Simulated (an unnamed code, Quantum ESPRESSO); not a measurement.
# honeycomb GaN, 1 layer: simulated STM images, part 2 of 2

Wanted: constant-height and constant-current maps of honeycomb GaN, 1 layer.

Quantum ESPRESSO 7.5; plane-wave DFT, PBE, GBRV ultrasoft pseudopotentials; geometry and cross-check by the unnamed code with PAW datasets.

So far: The starting structure; Geometry from the unnamed code; SCF with pw.x.

## 4. Potential by pp.x

The electrostatic potential (plot_num = 11) is written and averaged over planes.

pot.in

```
&inputpp
  prefix = 'scf'
  outdir = './out'
  filplot = 'pot.dat'
  plot_num = 11
/
```

Command:

```sh
OMP_NUM_THREADS=1 mpirun -n 2 pp.x -in pot.in > pot.out
```

Numbers of over 12 decimals in the logs are rounded to 6 here.

The program printed:

```text
[banner, memory and clock lines left out]
Program POST-PROC v.7.5 starts

          URL

     ./out/scf.save/

     IMPORTANT: XC functional enforced from input :
     Exchange-correlation= PBE
                           (   1   4   3   4   0   0   0)
     Any further DFT definition will be discarded
     Please, verify this is what you really want

     negative rho (up, down):  3.343E-04 0.000E+00

     Calling punch_plot, plot_num =  11
     Writing data to file  pot.dat
     Message from routine chdens:
     namelist plot not found or invalid, exiting
```

Read from the output:

| Property | Result |
| --- | --- |
| slope of the potential above | 4.78e-5 eV/Å |
| upper vacuum line continued to the top atoms, over the Fermi level | 4.357 eV |
| slope of the potential below | -3.79e-5 eV/Å |
| lower vacuum line continued to the bottom atoms, over the Fermi level | 4.357 eV |
| vacuum level at the upper face over a Fermi level inside the gap | 4.357 eV |
| vacuum level at the lower face over a Fermi level inside the gap | 4.357 eV |

Electrostatic potential energy of an electron; zero at the Fermi level, which the smearing puts inside the gap. Table of potential energy, planar mean by z:

z (Å), potential energy, planar mean (eV) and a bar from the least value:
```
        0        4.4 ##############################
        1        4.4 ##############################
        2        4.4 ##############################
        3        4.4 ##############################
        4        4.4 ##############################
        5        4.3 ##############################
        6        4.2 ##############################
        7        1.6 ###########################
        8      -20.2 
        9        1.6 ###########################
       10        4.2 ##############################
       11        4.3 ##############################
       12        4.4 ##############################
       13        4.4 ##############################
       14        4.4 ##############################
       15        4.4 ##############################
```

The vacuum is flat to 0.1 meV/Å, so its level is well defined. Inside the slab the curve depends on the local part of the pseudopotentials; only the vacuum level has a meaning of its own.

## 5. Denser mesh at fixed density

An energy window needs more k-points and empty bands than the ground state, and tightly converged tails in the vacuum.

nscf.in

```
&control
  prefix = 'nscf'
  outdir = './out'
  pseudo_dir = './pseudo'
  calculation = 'nscf'
/
&system
  ibrav = 0
  nat = 2
  ntyp = 2
  ecutwfc = 40
  ecutrho = 200
  occupations = 'smearing'
  smearing = 'gaussian'
  degauss = 0.01
  nbnd = 19
/
&electrons
  conv_thr = 1e-09
  mixing_beta = 0.4
  electron_maxstep = 120
  mixing_mode = 'local-TF'
  diago_full_acc = .true.
/
ATOMIC_SPECIES
  N   14.0070  n_pbe_v1.2.uspp.F.UPF
  Ga  69.7230  ga_pbe_v1.4.uspp.F.UPF
CELL_PARAMETERS angstrom
  3.20999999997226 0.00000000000000 0.00000000000000
  -1.60499999998613 2.77994154612402 0.00000000000000
  0.00000000000000 0.00000000000000 16.00000000000000
ATOMIC_POSITIONS crystal
  N   0.666666666667 0.333333333333 0.500000000000
  Ga  0.333333333333 0.666666666667 0.500000000000
K_POINTS automatic
  24 24 1 0 0 0
```

Command:

```sh
cp -r out/scf.save out/nscf.save
cp out/scf.xml out/nscf.xml
OMP_NUM_THREADS=1 mpirun -n 2 pw.x -nk 1 -in nscf.in > nscf.out
```

The program printed:

```text
[banner, memory and clock lines left out]
Program PWSCF v.7.5 starts
[citation notice left out]

[...]
Message from routine setup:
[...]
bravais-lattice index     =            0
     lattice parameter (alat)  =       6.0660  a.u.
     unit-cell volume          =     963.5123 (a.u.)^3
     number of atoms/cell      =            2
     number of atomic types    =            2
     number of electrons       =        24.00
     number of Kohn-Sham states=           19
     kinetic-energy cutoff     =      40.0000  Ry
     charge density cutoff     =     200.0000  Ry
     Exchange-correlation=  SLA  PW   PBX  PBC
                           (   1   4   3   4   0   0   0)

[...]
PseudoPot. # 1 for N  read from file:
     ./pseudo/n_pbe_v1.2.uspp.F.UPF
     Pseudo is Ultrasoft + core correction, Zval =  5.0
     Generated by new atomic code, or converted to UPF format
     Using radial grid of  729 points,  4 beta functions with:
                l(1) =   0
                l(2) =   0
                l(3) =   1
                l(4) =   1
     Q(r) pseudized with  8 coefficients,  rinner =    0.900   0.900   0.900

     PseudoPot. # 2 for Ga read from file:
     ./pseudo/ga_pbe_v1.4.uspp.F.UPF
     Pseudo is Ultrasoft + core correction, Zval = 19.0
     Generated by new atomic code, or converted to UPF format
     Using radial grid of  871 points,  6 beta functions with:
                l(1) =   0
                l(2) =   0
                l(3) =   1
                l(4) =   1
                l(5) =   2
                l(6) =   2
     Q(r) pseudized with  8 coefficients,  rinner =    1.250   1.250   1.250
                                                       1.250   1.250

     atomic species   valence    mass     pseudopotential
     N                 5.00    14.00700     N ( 1.00)
     Ga               19.00    69.72300     Ga( 1.00)

     12 Sym. Ops. (no inversion) found

[...]
number of k points=    61  Gaussian smearing, width (Ry)=  0.0100
[...]
Dense  grid:    46103 G-vectors     FFT dimensions: (  27,  27, 144)

     Smooth grid:    32857 G-vectors     FFT dimensions: (  25,  25, 125)

     The potential is recalculated from file :
     ./out/nscf.save/charge-density

     negative rho (up, down):  3.343E-04 0.000E+00
     Starting wfcs are   16 randomized atomic wfcs +    3 random wfcs

     Band Structure Calculation
     Davidson diagonalization with overlap

     ethr =  4.17E-12,  avg # of iterations = 52.3

     End of band structure calculation

          k = 0.0000 0.0000 0.0000 (  4057 PWs)   bands (ev):

   -95.5586 -95.3576 -95.3576 -18.0006 -16.1294 -16.1294 -15.8172 -15.8172
   -15.1397  -5.3387  -3.0610  -3.0610  -0.5775   2.0109   2.1554   3.1715
     3.7629   5.7194   6.1000

          k = 0.0000 0.0481 0.0000 (  4085 PWs)   bands (ev):

   -95.5585 -95.3578 -95.3578 -17.9872 -16.1292 -16.1244 -15.8194 -15.8175
   -15.1315  -5.3111  -3.2384  -3.0976  -0.4429   2.0348   2.1960   3.2153
     3.7813   5.7578   6.1056

[...]
the Fermi energy is    -1.7639 ev
     (compare with:    -1.8288 eV, computed in scf)

[...]
```

This step gave:

| Quantity | Value |
| --- | --- |
| Fermi energy | -1.764 eV |

## 6. States from -1 to 0 eV

plot_num = 10 sums |ψ|² between emin and emax. In the Tersoff-Hamann picture the current is taken as proportional to this sum, best at low bias; filled states show at negative sample bias.

ildos0.in

```
&inputpp
  prefix = 'nscf'
  outdir = './out'
  filplot = 'ildos0.dat'
  plot_num = 10
  emin = -2.7639
  emax = -1.7639
/
```

Command:

```sh
OMP_NUM_THREADS=1 mpirun -n 2 pp.x -in ildos0.in > ildos0.out
```

The program printed:

```text
[banner, memory and clock lines left out]
Program POST-PROC v.7.5 starts

          URL

     ./out/nscf.save/

     IMPORTANT: XC functional enforced from input :
     Exchange-correlation= PBE
                           (   1   4   3   4   0   0   0)
     Any further DFT definition will be discarded
     Please, verify this is what you really want

     negative rho (up, down):  3.343E-04 0.000E+00

     Calling punch_plot, plot_num =  10
     Writing data to file  ildos0.dat
     Message from routine chdens:
     namelist plot not found or invalid, exiting
```

Window -1 to 0 eV. The planar mean of the window's density stays at 0 e/Å³ for height over the top atom from 1.5 to 4.9 Å.

The density is 0 e/Å³ all over the map of a1 and a2.

The density is 0 e/Å³ all over the map of a1 and a2.

## 7. Image for the window 0 to 1 eV

ildos1.in

```
&inputpp
  prefix = 'nscf'
  outdir = './out'
  filplot = 'ildos1.dat'
  plot_num = 10
  emin = -1.7639
  emax = -0.7639
/
```

Command:

```sh
OMP_NUM_THREADS=1 mpirun -n 2 pp.x -in ildos1.in > ildos1.out
```

Window 0 to 1 eV. The planar mean of the window's density stays at 0 e/Å³ for height over the top atom from 1.5 to 4.9 Å.

The density is 0 e/Å³ all over the map of a1 and a2.

The density is 0 e/Å³ all over the map of a1 and a2.

## 8. Image for the window -0.3 to 0 eV

ildos2.in

```
&inputpp
  prefix = 'nscf'
  outdir = './out'
  filplot = 'ildos2.dat'
  plot_num = 10
  emin = -2.0639
  emax = -1.7639
/
```

Command:

```sh
OMP_NUM_THREADS=1 mpirun -n 2 pp.x -in ildos2.in > ildos2.out
```

Window -0.3 to 0 eV. The planar mean of the window's density stays at 0 e/Å³ for height over the top atom from 1.5 to 4.9 Å.

The density is 0 e/Å³ all over the map of a1 and a2.

## 9. Image for the window 0 to 2.2 eV

ildos3.in

```
&inputpp
  prefix = 'nscf'
  outdir = './out'
  filplot = 'ildos3.dat'
  plot_num = 10
  emin = -1.7639
  emax = 0.4361
/
```

Command:

```sh
OMP_NUM_THREADS=1 mpirun -n 2 pp.x -in ildos3.in > ildos3.out
```

Read from the output:

| Item | Value |
| --- | --- |
| corrugation, 0 to 2.2 eV, current set at 2.5 Å | 0.3070 Å |
| corrugation, 0 to 2.2 eV, current set at 3.5 Å | 0.04345 Å |
| decay constant κ of the states from 0 to 2.2 eV (the density falls as exp(−2κz)) | 0.6913 Å⁻¹ |

Window 0 to 2.2 eV. Planar mean of the window's density against height over the top atom:

```
height over the top atom (Å)  planar mean of the window's density (e/Å³)
                        1.50                                     0.00205
                        1.70                                     0.00180
                        1.90                                     0.00153
                        2.10                                     0.00127
                        2.30                                     0.00104
                        2.50                                      8.3e-4
                        2.70                                      6.5e-4
                        2.90                                      5.1e-4
                        3.10                                      3.9e-4
                        3.30                                      2.9e-4
                        3.50                                      2.2e-4
                        3.70                                      1.6e-4
                        3.90                                      1.2e-4
                        4.10                                      9.0e-5
                        4.30                                      6.6e-5
                        4.50                                      4.8e-5
                        4.70                                      3.6e-5
                        4.90                                      2.6e-5
```

Tip height over the top atom over a1 and a2. Window 0 to 2.2 eV about the Fermi level; constant current, set by the mean density at 2.5 Å.

Values in Å, 12 rows by 16 columns, each cell a mean:
```
2.46 2.47 2.48 2.50 2.52 2.53 2.54 2.55 2.55 2.54 2.53 2.51 2.49 2.48 2.46 2.46
2.47 2.49 2.51 2.54 2.56 2.57 2.58 2.58 2.58 2.56 2.54 2.52 2.50 2.48 2.46 2.46
2.49 2.52 2.54 2.57 2.59 2.61 2.61 2.60 2.59 2.57 2.54 2.51 2.49 2.47 2.46 2.47
2.50 2.54 2.57 2.60 2.61 2.62 2.62 2.61 2.59 2.56 2.52 2.49 2.46 2.45 2.45 2.47
2.51 2.55 2.58 2.60 2.62 2.62 2.61 2.59 2.56 2.52 2.48 2.45 2.43 2.42 2.44 2.47
2.52 2.55 2.58 2.60 2.60 2.60 2.58 2.55 2.52 2.47 2.43 2.40 2.39 2.40 2.43 2.47
2.52 2.55 2.57 2.58 2.57 2.56 2.54 2.50 2.46 2.41 2.37 2.35 2.35 2.39 2.43 2.47
2.51 2.53 2.54 2.54 2.53 2.52 2.49 2.45 2.40 2.36 2.33 2.32 2.35 2.39 2.43 2.47
2.49 2.51 2.51 2.51 2.49 2.47 2.44 2.41 2.37 2.34 2.33 2.34 2.37 2.41 2.44 2.47
2.48 2.48 2.48 2.47 2.46 2.45 2.42 2.40 2.39 2.38 2.38 2.39 2.41 2.43 2.45 2.47
2.46 2.46 2.46 2.46 2.46 2.45 2.45 2.44 2.44 2.43 2.44 2.44 2.45 2.45 2.46 2.46
2.46 2.46 2.46 2.47 2.48 2.48 2.49 2.49 2.49 2.49 2.49 2.48 2.48 2.47 2.46 2.46
```
Columns: a1 from 0 to 0.963; rows upwards: a2 from 0 to 0.963.

## 10. Cross-check with the unnamed code

As a check, the same structure is run in the unnamed code.

Level of this step: plane-wave DFT, PBE, unnamed-code PAW (unnamed code).

input.yaml

```yaml
crystal:
  lattice:
    - [3.21, 0.0, 0.0]
    - [-1.605, 2.7799415461, 0.0]
    - [0.0, 0.0, 16.0]
  atoms:
    - { symbol: "N", position: [0.6666666667, 0.3333333333, 0.5] }
    - { symbol: Ga, position: [0.3333333333, 0.6666666667, 0.5] }
kpoints:
  mp_grid: { grid: [24, 24, 1] }
hamiltonian:
  xc: pbe
scf:
  occupations: { method: fermi_dirac, width: 0.05 }
  convergence: { dr2_threshold: 1.0e-08 }
output:
  band_densities:
    - { e_range: [-1.0, 0.0] }
    - { e_range: [0.0, 1.0] }
    - { e_range: [-0.3, 0.0] }
    - { e_range: [0.0, 2.2] }
  write_potential: true
  write_density: true
  volumetric_format: npy
```

Command:

```sh
dft run input.yaml --threads 2 --pin off --max-ram 4096MiB --backend cpu --events-out ev --progress --plain --runs-dir out
```

The program printed:

```text
[...]
Crystal: 2 atoms, lattice volume = 142.778 Å³
Basis set: ecut = 420 eV, 2825 PW (Γ)
Bands: 13, of which v1, the nominal top of the filled ones, is band 9 counted from 1 (8 counted from 0)
Symmetry: 12 space group operations
[...]
k-points: 61 of 576 (time reversal used)
[...]
SCF iter   1: F=—  HF=-4167.205910 eV  |F-HF|=—  |Δ(HF+E_count)|=         —  Δρ=2.24e-3  dr2=6.08e-3  ethr=1.77e-3  ⟨swp⟩=6.0  Hψ=4630  notcnv=0
[...]
SCF iter   8: F=-4167.206463 eV  HF=-4167.206463 eV  |F-HF|=2.12e-10  |Δ(HF+E_count)|=   1.87e-9  Δρ=1.71e-7  dr2=2.42e-11  ethr=2.51e-11  ⟨swp⟩=1.6  Hψ=2763  notcnv=0
SCF 1 converged in 8 iterations: F = -4167.206463 eV  dr2 = 2.42e-11
[...]
SCF converged after 8 iterations
an eigenvalue changed by more than its tolerance at an iteration that met the thresholds in force, so the SCF went on 1 time: the last check found none over its tolerance
Free energy (F): -4167.206463 eV
[...]
Internal energy: -4167.206463 eV  (E = F + TS)
E sigma→0 (E₀):  -4167.206463 eV
Fermi energy:    -1.812906 eV
[...]
--- Band table (eV; the first three rows and the last of 61) ---
  k-point 0: bands = [... 5 lower, -15.4148, -5.5280, -3.2487, -3.2487, -0.7880, 1.8490, 2.1100, 3.1427]
  k-point 1: bands = [... 5 lower, -15.4055, -5.5005, -3.4272, -3.2853, -0.6520, 1.8722, 2.1527, 3.1845]
  k-point 2: bands = [... 5 lower, -15.3774, -5.4183, -3.8740, -3.3907, -0.3294, 1.9401, 2.2779, 3.3085]
  k-point 60: bands = [... 5 lower, -13.8815, -8.5047, -7.2035, -2.9538, 2.1215, 4.4408, 5.9252, 6.3944]
--- Band densities, each state counted as filled ---
  window                                       electrons  max residual (eV)  cut levels
  e_range: [-1, 0]                              0.000000                  -           0
  e_range: [0, 1]                               0.000000                  -           0
  e_range: [-0.3, 0]                            0.000000                  -           0
  e_range: [0, 2.2]                             0.190972             7.1e-5           0
```

Wall time 7.4 s (2 threads); peak memory 0.48 GiB.

Read from the output:

* free energy: -4167.2065 eV
* Fermi energy: -1.813 eV
* corrugation, 0 to 2.2 eV, current set at 2.5 Å: 0.2978 Å
* corrugation, 0 to 2.2 eV, current set at 3.5 Å: 0.04018 Å
* decay constant κ of the states from 0 to 2.2 eV (the density falls as exp(−2κz)): 0.7485 Å⁻¹
* apparent barrier height (κ/0.512)², 0 to 2.2 eV: 2.134 eV

Tip height over the top atom over a1 and a2. Window 0 to 2.2 eV about the Fermi level; constant current, set by the mean density at 2.5 Å.

Ten even steps from '_' (2.33 Å) to '@' (2.62 Å):
```
========++++********########********++++========
======++++****##################****++++========
====++++****####%%%%%%%%%%%%####****++++========
==++++**####%%%%%%%%@@%%%%%%%%####**++++========
++++****##%%%%@@@@@@@@@@@@%%%%##****++++========
++****##%%%%@@@@@@@@@@@@@@%%%%##****++==========
++**####%%@@@@@@@@@@@@@@@@%%####**++============
++**##%%%%@@@@@@@@@@@@@@%%%%##**++++====--====++
****##%%%%@@@@@@@@@@@@%%%%##****++==--------==++
**####%%@@@@@@@@@@@@@@%%####**++==----------==++
**####%%%%@@@@@@@@%%%%####**++==--::::::::--==++
**####%%%%@@@@@@%%%%####**++==--::::..::::--==++
**####%%%%%%%%%%%%####**++==--::........::--==++
****####%%%%%%####****++==--::..______..::--==++
****############****++==--::..________..::--==++
++******##******++++==--::..__________..::--==++
++************++++==--::::..________..::::--==++
++++++++++++++====----::....______....::----====
++++++++++++======----::::........::::----======
================------::::::::::::::------======
==================--------------------==========
================================================
================++++++++++++++++++++============
==========++++++++**************++++++++========
```
Columns: a1 from 0 to 0.958; rows upwards: a2 from 0 to 0.958.

Tip height over the top atom over a1 and a2. Window 0 to 2.2 eV about the Fermi level; constant current, set by the mean density at 3.5 Å.

Values in Å, 12 rows by 16 columns, each cell a mean:
```
3.488 3.490 3.493 3.498 3.502 3.506 3.509 3.510 3.510 3.508 3.504 3.500 3.496 3.492 3.489 3.487
3.491 3.494 3.500 3.505 3.511 3.514 3.517 3.517 3.515 3.512 3.507 3.502 3.496 3.492 3.489 3.489
3.496 3.500 3.507 3.513 3.518 3.521 3.522 3.521 3.518 3.513 3.506 3.501 3.496 3.492 3.490 3.492
3.500 3.506 3.513 3.518 3.523 3.524 3.524 3.521 3.516 3.511 3.504 3.499 3.494 3.491 3.492 3.495
3.504 3.510 3.516 3.520 3.523 3.524 3.521 3.518 3.512 3.506 3.499 3.495 3.491 3.491 3.493 3.498
3.505 3.511 3.516 3.519 3.520 3.519 3.516 3.511 3.505 3.500 3.494 3.491 3.489 3.490 3.494 3.499
3.505 3.509 3.513 3.514 3.514 3.512 3.508 3.503 3.497 3.493 3.488 3.487 3.487 3.489 3.494 3.499
3.502 3.504 3.506 3.506 3.505 3.503 3.499 3.496 3.491 3.488 3.485 3.485 3.487 3.489 3.494 3.498
3.497 3.498 3.499 3.499 3.497 3.496 3.493 3.491 3.488 3.486 3.486 3.486 3.488 3.490 3.493 3.495
3.492 3.492 3.492 3.492 3.492 3.492 3.491 3.490 3.489 3.489 3.489 3.490 3.490 3.491 3.492 3.492
3.489 3.489 3.489 3.490 3.491 3.492 3.494 3.495 3.495 3.495 3.495 3.494 3.493 3.491 3.490 3.489
3.487 3.487 3.489 3.492 3.495 3.498 3.500 3.502 3.502 3.502 3.500 3.498 3.495 3.492 3.489 3.487
```
Columns: a1 from 0 to 0.958; rows upwards: a2 from 0 to 0.958.

## 11. Self-consistent run

Level of this step: plane-wave DFT, PBE, GBRV ultrasoft pseudopotentials (Quantum ESPRESSO 7.5).

scf.w0.in, as its differences from the input of step 5:

```diff
@@ -1,6 +1,7 @@
 &control
-  prefix = 'nscf'
+  prefix = 'scf.w0'
   outdir = './out'
   pseudo_dir = './pseudo'
-  calculation = 'nscf'
+  calculation = 'scf'
+  tprnfor = .true.
 /
@@ -15,6 +16,5 @@
   degauss = 0.01
-  nbnd = 19
 /
 &electrons
-  conv_thr = 1e-09
+  conv_thr = 1e-05
   mixing_beta = 0.4
@@ -22,3 +22,3 @@
   mixing_mode = 'local-TF'
-  diago_full_acc = .true.
+  diagonalization = 'ppcg'
 /
@@ -35,2 +35,2 @@
 K_POINTS automatic
-  24 24 1 0 0 0
+  12 12 1 0 0 0
```

Command:

```sh
OMP_NUM_THREADS=1 mpirun -n 2 pw.x -nk 2 -in scf.w0.in > scf.w0.out
```

The program printed:

```text
[banner, memory and clock lines left out]
Program PWSCF v.7.5 starts

          URL

 %%%%%%%%%%%%%%%%%%%%%%%%%%%%%%%%%%%%%%%%%%%%%%%%%%%%%%%%%%%%%%%%%%%%%%%%%%%%%%
     Error in routine iosys (1):
     PPCG diagonalization not supported anymore (Dec. 2024)
 %%%%%%%%%%%%%%%%%%%%%%%%%%%%%%%%%%%%%%%%%%%%%%%%%%%%%%%%%%%%%%%%%%%%%%%%%%%%%%

     stopping ...
[the rest left out]
```

The input was rejected at the start.

The fault put into the input: an eigensolver that this release has dropped (electrons.diagonalization = "ppcg").

The message: “iosys (1): PPCG diagonalization not supported anymore (Dec. 2024)”. This release no longer has that solver; david, paro or rmm-davidson serve.

## 12. Outcome

```json
{"corrugation, 0 to 2.2 eV, current set at 2.5 Å": "0.31 Å", "corrugation, 0 to 2.2 eV, current set at 3.5 Å": "0.04 Å"}
```

The largest range of heights, 0.31 Å, belongs to the window 0 to 2.2 eV. The window from -1 to 0 eV holds almost no states: it lies in the gap. The window from 0 to 1 eV holds almost no states: it lies in the gap. Corrugations from the two codes differ by at most 0.01 Å. The images are Tersoff-Hamann maps for an s-wave tip at heights below those of a real microscope, with no tip-induced band bending. The Fermi level lies inside the gap, where the smearing puts it; windows count from there.

[Logs are printed without paths, hosts, clocks, repeated set-up lines and the standing remarks that a program may print on its own settings, such as how far it seeks lower states.]

[Hosts, paths, dates, database ids (printed as entryN), source tags and the programs' standing remarks are cut or masked in the printed files.]

[Maps of the electrostatic potential energy from the unnamed code leave out the sawtooth potential of an applied field or a dipole correction, so their vacuum need not be flat; planar profiles and work functions include it.]
